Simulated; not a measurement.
# What went wrong? ionic liquid ethylammonium methanesulfonate on Au(111) at 450 K (112 atoms)

Program: an electronic-structure code. The cell: 36 Au, 12 C, 4 N, 44 H, 4 S and 12 O.

The input, input.yaml:

```yaml
crystal:
  lattice:
    - [8.65499, 0.0, 0.0]
    - [0.0, 9.99392, 0.0]
    - [0.0, 0.0, 16.06857]
  atoms:
    - { symbol: Au, position: [0.16667, 0.08333, 0.0] }
    - { symbol: Au, position: [0.5, 0.08333, 0.0] }
    - { symbol: Au, position: [0.83333, 0.08333, 0.0] }
    - { symbol: Au, position: [0.0, 0.33333, 0.0] }
    - { symbol: Au, position: [0.33333, 0.33333, 0.0] }
    - { symbol: Au, position: [0.66667, 0.33333, 0.0] }
    - { symbol: Au, position: [0.16667, 0.58334, 0.0] }
    - { symbol: Au, position: [0.5, 0.58334, 0.0] }
    - { symbol: Au, position: [0.83333, 0.58334, 0.0] }
    - { symbol: Au, position: [0.0, 0.83334, 0.0] }
    - { symbol: Au, position: [0.33333, 0.83334, 0.0] }
    - { symbol: Au, position: [0.66667, 0.83334, 0.0] }
    - { symbol: Au, position: [0.0, 0.16667, 0.1466] }
    - { symbol: Au, position: [0.33333, 0.16667, 0.1466] }
    - { symbol: Au, position: [0.66667, 0.16667, 0.1466] }
    - { symbol: Au, position: [0.16667, 0.41666, 0.1466] }
    - { symbol: Au, position: [0.5, 0.41666, 0.1466] }
    - { symbol: Au, position: [0.83333, 0.41666, 0.1466] }
    [... 88 atom lines left out ...]
    - { symbol: O, position: [0.74877, 0.85302, 0.61493] }
    - { symbol: O, position: [0.93664, 0.67446, 0.63301] }
    - { symbol: O, position: [0.66603, 0.63532, 0.60661] }
    - { symbol: H, position: [0.9381, 0.76341, 0.46587] }
    - { symbol: H, position: [0.82708, 0.61611, 0.45724] }
    - { symbol: H, position: [0.74017, 0.78418, 0.45495] }
kpoints:
  mp_grid: { grid: [2, 2, 1] }
hamiltonian:
  xc: pbe
  dispersion: d4
  pseudopotentials: { kind: paw, core: large }
scf:
  occupations: { method: gaussian, width: 0.05 }
  eigensolver: { kind: { support_functions: { accuracy: medium, radius: 2.96 } } }
  mixing: { beta: 0.4 }
  max_iter: 150
output:
  forces: true
  eigenvalues: true
```

The run is started by

```
dft run input.yaml --threads 8 --pin off --max-ram 15872MiB --backend cpu --events-out ev --progress --plain --runs-dir out
```

The log of the run:

```text
Warning: scf.eigensolver.kind.support_functions: disabling space-group detection — the functions' gradient is summed over unrotated k-points, so no spatial operation reduces the k-mesh or symmetrises the density; time reversal is kept, so that k and −k are solved as one point where they differ and the mesh holds both, and exact exchange and, on two spinor components, a DFT+U term hold to it where the run has them: [...]
Warning: basis.ecutwfc = 464 eV, auto-derived: no grid that the accuracy of the support functions lays serves the files at the lower one that their records recommend; a deck with other species or settings can derive another value
settings of this run that can trade accuracy for cost: scf.eigensolver.kind.support_functions [...]
Engine: dft, aarch64-unknown-linux-gnu
Pseudopotentials: kind: paw
Pseudopotential: Au, paw, valence charge 11, recommended cutoff 420 eV (normal), Au.paw#standard-large-core
Pseudopotential: C, paw, valence charge 4, recommended cutoff 420 eV (normal), C.paw
Pseudopotential: N, paw, valence charge 5, recommended cutoff 420 eV (normal), N.paw
Pseudopotential: H, paw, valence charge 1, recommended cutoff 420 eV (normal), H.paw
Pseudopotential: S, paw, valence charge 6, recommended cutoff 420 eV (normal), S.paw
Pseudopotential: O, paw, valence charge 6, recommended cutoff 420 eV (normal), O.paw
[... 5 lines on functional and potentials left out ...]
Error: SCF: the radius of support functions is under 3.32 Å, the least for these sites at the functions' level (scf.eigensolver.kind.support_functions.accuracy). Use scf.eigensolver.kind: auto, or type scf.eigensolver.kind.support_functions.radius at least as long, [...]
```

The job ended after 6.3 s (8 threads of Arm Neoverse V1, shared host; peak memory 0.43 GiB).

**Question.** What is wrong with this input, and how is it mended?

A radius under the least that the level allows: support_functions.radius = 2.96.

The fix is to use a longer radius.

The run ended with an error.

[Logs are printed without paths, hosts, clocks, repeated set-up lines and the standing remarks that a program may print on its own settings, such as how far it seeks lower states.]

[Hosts, paths, dates, database ids (printed as entryN), source tags and the programs' standing remarks are cut or masked in the printed files.]
